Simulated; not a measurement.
**Simulated STM of Pb(511)**

What would an STM show on Pb(511) at several biases?

Main program and level: unnamed code; plane-wave DFT, PBE-D3(BJ), built-in PAW, in the first sound run; inputs show where later runs differ.

### 1. The structure

The cell holds 10 atoms: 10 Pb. Its edges and angles: a = 3.500 Å, b = 9.261 Å, c = 25.574 Å, α = 90.0°, β = 90.0°, γ = 100.9°. Vacuum lies along c.

### 2. Relaxation

The structure is relaxed first, because levels and dipoles at a surface follow the positions of the outer atoms.

Contents of input.yaml:

```yaml
crystal:
  lattice:
    - [3.50017857, 0.0, 0.0]
    - [-1.75008928, 9.09373067, 0.0]
    - [0.0, 0.0, 25.5736514975]
  atoms:
    - { symbol: Pb, position: [0.55555556, 0.11111111, 0.3323733414] }
    - { symbol: Pb, position: [0.74074074, 0.48148148, 0.36962371] }
    - { symbol: Pb, position: [0.92592593, 0.85185185, 0.4068740786] }
    - { symbol: Pb, position: [0.11111111, 0.22222222, 0.4441244471] }
    - { symbol: Pb, position: [0.2962963, 0.59259259, 0.4813748157] }
    - { symbol: Pb, position: [0.48148148, 0.96296296, 0.5186251843] }
    - { symbol: Pb, position: [0.66666667, 0.33333333, 0.5558755529] }
    - { symbol: Pb, position: [0.85185185, 0.7037037, 0.5931259214] }
    - { symbol: Pb, position: [0.03703704, 0.07407407, 0.63037629] }
    - { symbol: Pb, position: [0.22222222, 0.44444444, 0.6676266586] }
kpoints:
  mp_grid: { grid: [8, 3, 1] }
hamiltonian:
  xc: pbe
  dispersion: d3bj
scf:
  occupations: { method: fermi_dirac, width: 0.1 }
  convergence: { dr2_threshold: 1.0e-08 }
efield:
  axis: 3
  dipole_correction: true
  ramp_position: 0.97
  ramp_width: 0.06
relax:
  f_tol: 0.015
  max_steps: 90
  constraints: [{ sites: [0, 1, 2] }]
output:
  write_potential: true
  write_density: true
  volumetric_format: npy
```

Launch:

```bash
> dft run input.yaml --threads 4 --pin off --max-ram 6144MiB --backend cpu --events-out ev --progress --plain --runs-dir out
```

Numbers of over 12 decimals in the logs are rounded to 6 here.

What it wrote:

```text
Warning: crystal.symmetry: narrowed to the stabiliser of the k-point mesh — unitary ops 2 → 1; excluded 1 operation that carries a point of the 8×3×1 mesh (shift [0, 0, 0]) off the mesh (the run samples exactly the mesh kpoints.mp_grid names, as under crystal.symmetry.detect: false, and its converged state has the mesh's symmetry, not the crystal's; ε∞, the Born charges and the force constants of a linear response (`dielectric:` by the response, `phonons.method: dfpt`) are averaged over those of the crystal's operations that the state keeps within a tolerance, where `mesh_tensors`, `unaveraged_element` or `gamma_mean_max_change_ev_ang2` stands beside them; [rest of the remark cut]
Engine: dft, x86_64-unknown-linux-gnu
Pseudopotentials: kind: paw
Pseudopotential: Pb, paw, valence charge 14, recommended cutoff 420 eV (normal), Pb.paw
Functional definition: PBE
  parameter kappa = 0.804
  parameter beta = 0.066725
  exchange = pbe_x(kappa = kappa, mu = beta*pi^2/3)
  correlation = pbe_c(beta = beta)
Crystal: 10 atoms, lattice volume = 814.001 Å³
Basis set: ecut = 420 eV, 15947 PW (Γ), exchange–correlation on 48×128×360 points (8 copies of the dense FFT grid, shifted against one another)
Bands: 84, of which v1, the nominal top of the filled ones, is band 70 counted from 1 (69 counted from 0)
Symmetry: 1 space group operations
k-points: 13 of 24 (time reversal used)
Non-local potential: Pb, projectors of the file, l = 0: 2, l = 1: 2, l = 2: 2, l = 3: 2
PAW form: soft (Blöchl's): semilocal exchange-correlation on the pseudo side does not see the compensation charge
PAW one-centre angular grid: Pb, 590 points (default); XC on 64 Gauss nodes
Initial density: superposition of atomic densities (neutral atoms: chi_scale 0, normalization atom), corrected by the library's trained network
Initial wavefunctions: pseudopotential atomic-orbital guess
Functional: x = pbe(κ = 0.804, μ = 0.219515), c = pbe(β = 0.066725)
SCF iter   1: F=—  HF=-119065.805065 eV  |F-HF|=—  |Δ(HF+E_count)|=         —  Δρ=8.27e-4  dr2=1.92e-2  ethr=1.77e-3  p=0.000 e·Å  D=9.57e-14 V/Å  ΔV_dip=-0.00 eV  dr2_dipole=6.06e-10  V_vac-E_F(+/−)=3.58/3.58 eV  ⟨swp⟩=7.9  Hψ=4471  notcnv=0
efield: sawtooth ramp at fractional position 0.9700 (set: `efield.ramp_position`, or a place that a band, a saddle search or an elastic batch's reference lends), width 0.0600; the density the first Hamiltonian is built on has a dipole p = 0.000 e·Å; the dipole correction subtracts the counter field D = 9.57e-14 V/Å, which shifts the + side's vacuum level by -0.00 eV against the − side's; the planar-averaged density in the ramp window peaks in size at 6.5e-6 e/Å³
preconditioner: auto → LDOS  [metal: Δε(μ)=0.089 eV  Ē_g=15.547 eV  σ=0.100 eV  W_gap=0.21  n_scr=100 (ndim 8)  ℏωp=15.4 eV  f_vac=0.562  D(μ)=5.68/eV (n_scr^D=22)  β→1.0]
SCF iter   2: F=—  HF=-119065.809392 eV  |F-HF|=—  |Δ(HF+E_count)|=   4.33e-3  Δρ=4.15e-4  dr2=2.16e-3  ethr=1.37e-5  p=-0.000 e·Å  D=-4.38e-6 V/Å  ΔV_dip=0.00 eV  dr2_dipole=6.85e-9  V_vac-E_F(+/−)=3.67/3.67 eV  ⟨swp⟩=2.6  Hψ=2278  notcnv=0  defer=8
SCF iter   3: F=—  HF=-119065.809569 eV  |F-HF|=—  |Δ(HF+E_count)|=   1.78e-4  Δρ=2.73e-4  dr2=1.02e-3  ethr=1.54e-6  p=0.000 e·Å  D=1.10e-6 V/Å  ΔV_dip=-0.00 eV  dr2_dipole=1.22e-11  V_vac-E_F(+/−)=3.67/3.67 eV  ⟨swp⟩=2.0  Hψ=2044  notcnv=0  defer=8
SCF iter   4: F=—  HF=-119065.809345 eV  |F-HF|=—  |Δ(HF+E_count)|=   2.24e-4  Δρ=9.34e-5  dr2=1.30e-4  ethr=7.28e-7  p=0.000 e·Å  D=1.28e-6 V/Å  ΔV_dip=-0.00 eV  dr2_dipole=2.73e-9  V_vac-E_F(+/−)=3.68/3.68 eV  ⟨swp⟩=2.8  Hψ=2042  notcnv=0  defer=8
SCF iter   5: F=—  HF=-119065.809319 eV  |F-HF|=—  |Δ(HF+E_count)|=   2.65e-5  Δρ=2.88e-5  dr2=1.37e-5  ethr=9.29e-8  p=-0.000 e·Å  D=-3.81e-7 V/Å  ΔV_dip=0.00 eV  dr2_dipole=2.08e-10  V_vac-E_F(+/−)=3.68/3.68 eV  ⟨swp⟩=3.0  Hψ=2117  notcnv=0  defer=8
SCF iter   6: F=—  HF=-119065.809320 eV  |F-HF|=—  |Δ(HF+E_count)|=   9.90e-7  Δρ=4.99e-6  dr2=4.16e-7  ethr=9.81e-9  p=-0.000 e·Å  D=-5.60e-8 V/Å  ΔV_dip=0.00 eV  dr2_dipole=1.04e-11  V_vac-E_F(+/−)=3.68/3.68 eV  ⟨swp⟩=2.0  Hψ=1983  notcnv=0  defer=8
SCF iter   7: F=—  HF=-119065.809455 eV  |F-HF|=—  |Δ(HF+E_count)|=   1.35e-4  Δρ=1.27e-6  dr2=2.30e-8  ethr=2.97e-10  p=-0.000 e·Å  D=-9.86e-8 V/Å  ΔV_dip=0.00 eV  dr2_dipole=6.31e-13  V_vac-E_F(+/−)=3.68/3.68 eV  ⟨swp⟩=2.1  Hψ=1987  notcnv=0  defer=8
SCF iter   8: F=-119065.809455 eV  HF=-119065.809455 eV  |F-HF|=2.52e-9  |Δ(HF+E_count)|=   1.70e-8  Δρ=4.25e-7  dr2=2.49e-9  ethr=7.14e-12  p=-0.000 e·Å  D=-3.56e-8 V/Å  ΔV_dip=0.00 eV  dr2_dipole=2.51e-13  V_vac-E_F(+/−)=3.68/3.68 eV  ⟨swp⟩=10.2  Hψ=8082  notcnv=0
SCF 1 converged in 8 iterations: F = -119065.809455 eV  dr2 = 2.49e-9
  greatest PAW one-centre occupation: 0.979 electrons in one spin orbital (limit 2), on the Pb atom at site 0 (counted from 0), in its partial waves of l = 2
relax step   1: F+E_penalty+E_count = -119065.80945468 eV  Δ(F+E_penalty+E_count) = +0.000e0 eV  max|allowed force component| = 2.586e-1 eV/Å  Δτ_max = 0.0000 Å  (8 SCF iters, accepted)
Initial density: handed on by an earlier stage of this run
Initial wavefunctions: those handed on with the density
iter 1 solved again at ethr=8.10e-6 eV; its pass at ethr=3.10e-3 eV (dr2=1.13e-2 eV) is discarded
SCF iter   1: F=—  HF=-119065.845675 eV  |F-HF|=—  |Δ(HF+E_count)|=         —  Δρ=6.97e-4  dr2=1.10e-2  ethr=8.10e-6  p=-0.000 e·Å  D=-3.15e-8 V/Å  ΔV_dip=0.00 eV  dr2_dipole=3.95e-4  V_vac-E_F(+/−)=3.69/3.69 eV  ⟨swp⟩=2.1  Hψ=3830  notcnv=0  defer=7
efield: sawtooth ramp at fractional position 0.9700 (set: `efield.ramp_position`, or a place that a band, a saddle search or an elastic batch's reference lends), width 0.0600; the density the first Hamiltonian is built on has a dipole p = -0.000 e·Å; the dipole correction subtracts the counter field D = -3.15e-8 V/Å, which shifts the + side's vacuum level by +0.00 eV against the − side's; the planar-averaged density in the ramp window peaks in size at 3.2e-7 e/Å³
preconditioner: auto → LDOS  [metal: Δε(μ)=0.081 eV  Ē_g=15.560 eV  σ=0.100 eV  W_gap=0.20  n_scr=100 (ndim 8)  ℏωp=15.4 eV  f_vac=0.563  D(μ)=5.58/eV (n_scr^D=22)  β→1.0]
SCF iter   2: F=—  HF=-119065.844558 eV  |F-HF|=—  |Δ(HF+E_count)|=   1.12e-3  Δρ=2.79e-4  dr2=8.42e-4  ethr=7.87e-6  p=-0.002 e·Å  D=-4.70e-4 V/Å  ΔV_dip=0.01 eV  dr2_dipole=8.48e-6  V_vac-E_F(+/−)=3.71/3.70 eV  ⟨swp⟩=3.0  Hψ=2120  notcnv=0  defer=7
[...]
SCF iter   4: F=—  HF=-119065.852962 eV  |F-HF|=—  |Δ(HF+E_count)|=   3.61e-5  Δρ=3.46e-5  dr2=1.33e-5  ethr=1.03e-7  p=-0.002 e·Å  D=-5.43e-4 V/Å  ΔV_dip=0.01 eV  dr2_dipole=2.75e-8  V_vac-E_F(+/−)=3.72/3.71 eV  ⟨swp⟩=2.3  Hψ=1913  notcnv=0  defer=8
SCF iter   5: F=—  HF=-119065.852969 eV  |F-HF|=—  |Δ(HF+E_count)|=   7.49e-6  Δρ=8.88e-6  dr2=1.18e-6  ethr=9.48e-9  p=-0.002 e·Å  D=-5.48e-4 V/Å  ΔV_dip=0.01 eV  dr2_dipole=3.44e-8  V_vac-E_F(+/−)=3.72/3.71 eV  ⟨swp⟩=2.1  Hψ=1994  notcnv=0  defer=8
SCF iter   6: F=—  HF=-119065.853101 eV  |F-HF|=—  |Δ(HF+E_count)|=   1.32e-4  Δρ=1.84e-6  dr2=5.53e-8  ethr=8.44e-10  p=-0.002 e·Å  D=-5.41e-4 V/Å  ΔV_dip=0.01 eV  dr2_dipole=4.84e-9  V_vac-E_F(+/−)=3.72/3.71 eV  ⟨swp⟩=2.0  Hψ=2015  notcnv=0  defer=8
SCF iter   7: F=-119065.853101 eV  HF=-119065.853101 eV  |F-HF|=4.16e-9  |Δ(HF+E_count)|=   2.28e-8  Δρ=5.59e-7  dr2=3.91e-9  ethr=7.14e-12  p=-0.002 e·Å  D=-5.40e-4 V/Å  ΔV_dip=0.01 eV  dr2_dipole=1.80e-10  V_vac-E_F(+/−)=3.72/3.71 eV  ⟨swp⟩=10.6  Hψ=8207  notcnv=0
SCF 3 converged in 7 iterations: F = -119065.853101 eV  dr2 = 3.91e-9
relax step   3: F+E_penalty+E_count = -119065.85310138 eV  Δ(F+E_penalty+E_count) = -8.520e-3 eV  max|allowed force component| = 4.144e-2 eV/Å  Δτ_max = 0.0997 Å  (7 SCF iters, accepted)
[...]
relax step   4: F+E_penalty+E_count = -119065.85053814 eV  Δ(F+E_penalty+E_count) = +2.563e-3 eV  max|allowed force component| = 8.491e-2 eV/Å  Δτ_max = 0.0751 Å  (7 SCF iters, rejected (line search))
SCF iter   1: F=—  HF=-119065.854663 eV  |F-HF|=—  |Δ(HF+E_count)|=         —  Δρ=3.33e-4  dr2=2.32e-3  ethr=1.31e-5  p=-0.004 e·Å  D=-7.92e-4 V/Å  ΔV_dip=0.02 eV  dr2_dipole=2.01e-4  V_vac-E_F(+/−)=3.73/3.71 eV  ⟨swp⟩=4.2  Hψ=2917  notcnv=0  defer=8
efield: sawtooth ramp at fractional position 0.9700 (set: `efield.ramp_position`, or a place that a band, a saddle search or an elastic batch's reference lends), width 0.0600; the density the first Hamiltonian is built on has a dipole p = -0.004 e·Å; the dipole correction subtracts the counter field D = -7.92e-4 V/Å, which shifts the + side's vacuum level by +0.02 eV against the − side's; the planar-averaged density in the ramp window peaks in size at 4.0e-7 e/Å³
preconditioner: auto → LDOS  [metal: Δε(μ)=0.100 eV  Ē_g=15.576 eV  σ=0.100 eV  W_gap=0.25  n_scr=100 (ndim 8)  ℏωp=15.4 eV  f_vac=0.565  D(μ)=5.55/eV (n_scr^D=22)  β→1.0]
SCF iter   2: F=—  HF=-119065.854385 eV  |F-HF|=—  |Δ(HF+E_count)|=   2.78e-4  Δρ=1.08e-4  dr2=2.83e-4  ethr=1.66e-6  p=-0.002 e·Å  D=-4.10e-4 V/Å  ΔV_dip=0.01 eV  dr2_dipole=9.60e-5  V_vac-E_F(+/−)=3.72/3.71 eV  ⟨swp⟩=2.5  Hψ=1845  notcnv=0  defer=8
SCF iter   3: F=—  HF=-119065.854384 eV  |F-HF|=—  |Δ(HF+E_count)|=   5.45e-7  Δρ=5.73e-5  dr2=3.99e-5  ethr=2.02e-7  p=-0.003 e·Å  D=-5.96e-4 V/Å  ΔV_dip=0.02 eV  dr2_dipole=1.41e-6  V_vac-E_F(+/−)=3.72/3.71 eV  ⟨swp⟩=2.0  Hψ=2000  notcnv=0  defer=8
SCF iter   4: F=—  HF=-119065.854380 eV  |F-HF|=—  |Δ(HF+E_count)|=   4.15e-6  Δρ=1.83e-5  dr2=4.07e-6  ethr=2.85e-8  p=-0.003 e·Å  D=-6.28e-4 V/Å  ΔV_dip=0.02 eV  dr2_dipole=4.66e-8  V_vac-E_F(+/−)=3.72/3.71 eV  ⟨swp⟩=2.0  Hψ=2033  notcnv=0  defer=8
SCF iter   5: F=—  HF=-119065.854520 eV  |F-HF|=—  |Δ(HF+E_count)|=   1.40e-4  Δρ=5.10e-6  dr2=3.17e-7  ethr=2.91e-9  p=-0.003 e·Å  D=-6.32e-4 V/Å  ΔV_dip=0.02 eV  dr2_dipole=3.81e-9  V_vac-E_F(+/−)=3.72/3.71 eV  ⟨swp⟩=2.0  Hψ=2000  notcnv=0  defer=8
SCF iter   6: F=—  HF=-119065.854520 eV  |F-HF|=—  |Δ(HF+E_count)|=   6.64e-8  Δρ=1.73e-6  dr2=4.24e-8  ethr=2.26e-10  p=-0.003 e·Å  D=-6.36e-4 V/Å  ΔV_dip=0.02 eV  dr2_dipole=1.65e-10  V_vac-E_F(+/−)=3.72/3.71 eV  ⟨swp⟩=2.0  Hψ=2011  notcnv=0  defer=8
SCF iter   7: F=-119065.854520 eV  HF=-119065.854520 eV  |F-HF|=2.53e-9  |Δ(HF+E_count)|=   1.62e-8  Δρ=3.19e-7  dr2=1.35e-9  ethr=7.14e-12  p=-0.003 e·Å  D=-6.36e-4 V/Å  ΔV_dip=0.02 eV  dr2_dipole=1.82e-12  V_vac-E_F(+/−)=3.72/3.71 eV  ⟨swp⟩=9.8  Hψ=7790  notcnv=0
SCF 5 converged in 7 iterations: F = -119065.854520 eV  dr2 = 1.35e-9
relax step   5: F+E_penalty+E_count = -119065.85452014 eV  Δ(F+E_penalty+E_count) = -1.419e-3 eV  max|allowed force component| = 5.652e-3 eV/Å  Δτ_max = 0.0356 Å  (7 SCF iters, accepted)
NSCF: frozen V_eff on 13 k-points
the band table was solved once a step of the walk had ended and its energy, with any forces and stress, was formed, with the checks that follow a solve (5351 applications of the Hamiltonian). They found nothing against the state; the energy, forces and stress were not computed again (output.eigenvalues in the input reference)
SCF converged after 7 iterations
Free energy (F): -119065.854520 eV
Harris-Foulkes:  -119065.854520 eV  (|F-HF|=2.53e-9)
Internal energy: -119065.669693 eV  (E = F + TS)
E sigma→0 (E₀):  -119065.762107 eV
Entropy (-TS):   -0.184827 eV (-18.483 meV/atom)
Fermi energy:    1.774424 eV
Dipole field:    D = -0.000635 V/Å  (p = -0.002857 e·Å, saw-weighted, corrected)
Work function:   Φ+ = 3.7247 eV   Φ− = 3.7085 eV
Levels:          The Fermi level and band energies are counted from a zero that moves with the ramp; work functions are not
--- Per-component energies (eV) ---
  E_band       = -1652.567547
  E_kinetic    = 2883.994754
  E_local      = -104287.533777  (includes V_loc(G=0)·N_el)
  E_nonlocal   = 3495.203588
  E_hartree    = 50461.385621
  E_xc         = -2203.642092
  E_vxc        = -1319.190221  (∫ρ·V_xc dr)
  E_paw        = -104055.786288  (= ΣΔE_a)
  E_vpaw       = -3347.813659  (= ΣTr[D̂ρ^β])
  E_aug_tail   = 0.000484  (compensation charges beyond the density's cutoff)
  E_efield     = 0.000001  (sawtooth field / dipole correction)
  E_vefield    = -0.001286  (∫n·V_field dr)
  E_ewald      = 34643.666774
  E_disp       = -2.958757  (pairwise vdW)
  E_smearing   = -0.184827  (= −TS)
  E_closure    = -0.000000  (closes the sum)
  Σ components = -119065.854520   (vs F -119065.854520, Δ=0.00e0)
--- Forces (eV/Å), atoms counted from 1 ---
  atom   1  Pb    -0.00633942     0.02811211     0.06183189
  atom   2  Pb     0.00930015    -0.04865276     0.00957933
  atom   3  Pb    -0.00433140     0.02625094    -0.07668128
  atom   4  Pb     0.00048203    -0.00067450     0.00563582
  atom   5  Pb    -0.00043788    -0.00553470     0.00098347
  atom   6  Pb     0.00012918     0.00348523     0.00012889
  atom   7  Pb     0.00082228    -0.00198822    -0.00565150
  atom   8  Pb     0.00042378    -0.00191810     0.00415823
  atom   9  Pb    -0.00038889     0.00117590     0.00206290
  atom  10  Pb     0.00034023    -0.00025542    -0.00204686
  max |Σ_I F_I| component: 8.96e-7 eV/Å
--- Band table (eV; the first three rows and the last of 13) ---
  k-point 0: bands = [... 66 lower, 0.8129, 1.0063, 2.0602, 2.1282, 2.6287, 3.3289, 3.4916, 4.5154, ... 10 higher]
  k-point 1: bands = [... 66 lower, 1.0438, 1.5684, 2.3572, 2.5499, 3.1056, 3.6173, 3.7568, 4.2746, ... 10 higher]
  k-point 2: bands = [... 66 lower, 0.7529, 1.3119, 2.0171, 2.2386, 2.3457, 2.9603, 3.1689, 3.5454, ... 10 higher]
  k-point 12: bands = [... 66 lower, -0.2485, -0.1704, 0.0806, 0.1970, 1.2539, 2.0617, 2.2834, 2.5682, ... 10 higher]
--- Relaxed structure (5 steps of the walk, 4 accepted, 0 SCFs on fresh bases) ---
  F+E_penalty+E_count = -119065.85452014 eV   max|allowed force component| = 5.652e-3 eV/Å
  atoms:
    - { symbol: Pb, position: [0.555556, 0.111111, 0.3323733414] }
    - { symbol: Pb, position: [0.740741, 0.481481, 0.36962371] }
    - { symbol: Pb, position: [0.925926, 0.85185185, 0.4068740786] }
    - { symbol: Pb, position: [0.113486, 0.221150, 0.440663] }
    - { symbol: Pb, position: [0.290739, 0.583829, 0.480544] }
    - { symbol: Pb, position: [0.482062, 0.956506, 0.519944] }
    - { symbol: Pb, position: [0.662573, 0.321014, 0.556426] }
    - { symbol: Pb, position: [0.852039, 0.686556, 0.595753] }
    - { symbol: Pb, position: [0.031757, 0.064770, 0.629420] }
    - { symbol: Pb, position: [0.220510, 0.424423, 0.662715] }
```

Wall time 74 s (4 threads of Intel Xeon Platinum 8488C (Sapphire Rapids), shared host); peak memory 1.9 GiB.

The steps of the relaxation:

```tsv
step	energy less that of the first step (eV)	largest force component (eV/Å)
1	0.0000	0.2586
2	-0.0351	0.0838
3	-0.0436	0.0414
4	-0.0411	0.0849
5	-0.0451	0.0057
```

Relaxation step 4 was tried and not accepted.

The atoms that moved most (Å):

```tsv
atom	dx	dy	dz	length
Pb10	0.029	-0.182	-0.126	0.223
Pb8	0.031	-0.156	0.067	0.173
Pb7	0.007	-0.112	0.014	0.113
Pb4	0.010	-0.010	-0.089	0.090
Pb9	-0.002	-0.085	-0.024	0.088
Pb5	-0.004	-0.080	-0.021	0.083
Pb6	0.013	-0.059	0.034	0.069
```

Final coordinates:

```cif
data_structure
_symmetry_space_group_name_H-M 'P 1'
_symmetry_Int_Tables_number 1
_cell_length_a 3.5002
_cell_length_b 9.2606
_cell_length_c 25.5737
_cell_angle_alpha 90.000
_cell_angle_beta 90.000
_cell_angle_gamma 100.893
_cell_volume 814.00
loop_
_atom_site_label
_atom_site_type_symbol
_atom_site_fract_x
_atom_site_fract_y
_atom_site_fract_z
_atom_site_occupancy
Pb1 Pb 0.55556 0.11111 0.33237 1
Pb2 Pb 0.74074 0.48148 0.36962 1
Pb3 Pb 0.92593 0.85185 0.40687 1
Pb4 Pb 0.11349 0.22115 0.44066 1
Pb5 Pb 0.29074 0.58383 0.48054 1
Pb6 Pb 0.48206 0.95651 0.51994 1
Pb7 Pb 0.66257 0.32101 0.55643 1
Pb8 Pb 0.85204 0.68656 0.59575 1
Pb9 Pb 0.03176 0.06477 0.62942 1
Pb10 Pb 0.22051 0.42442 0.66271 1
```

This step gave:

| Item | Value |
| --- | --- |
| energy at zero smearing | -119065.7621 eV |
| work function, upper face | 3.725 eV |
| dipole along the normal | -0.002857 e·Å |

The relaxation took 5 steps and lowered the energy by 0.045 eV; the largest force on the free atoms ends at 0.0057 eV/Å.

The work function of the upper face is 3.72 eV.

(Continued in part 2 of 3.)

[Logs are printed without paths, hosts, clocks, repeated set-up lines and the standing remarks that a program may print on its own settings, such as how far it seeks lower states.]

[Hosts, paths, dates, database ids (printed as entryN), source tags and the programs' standing remarks are cut or masked in the printed files.]
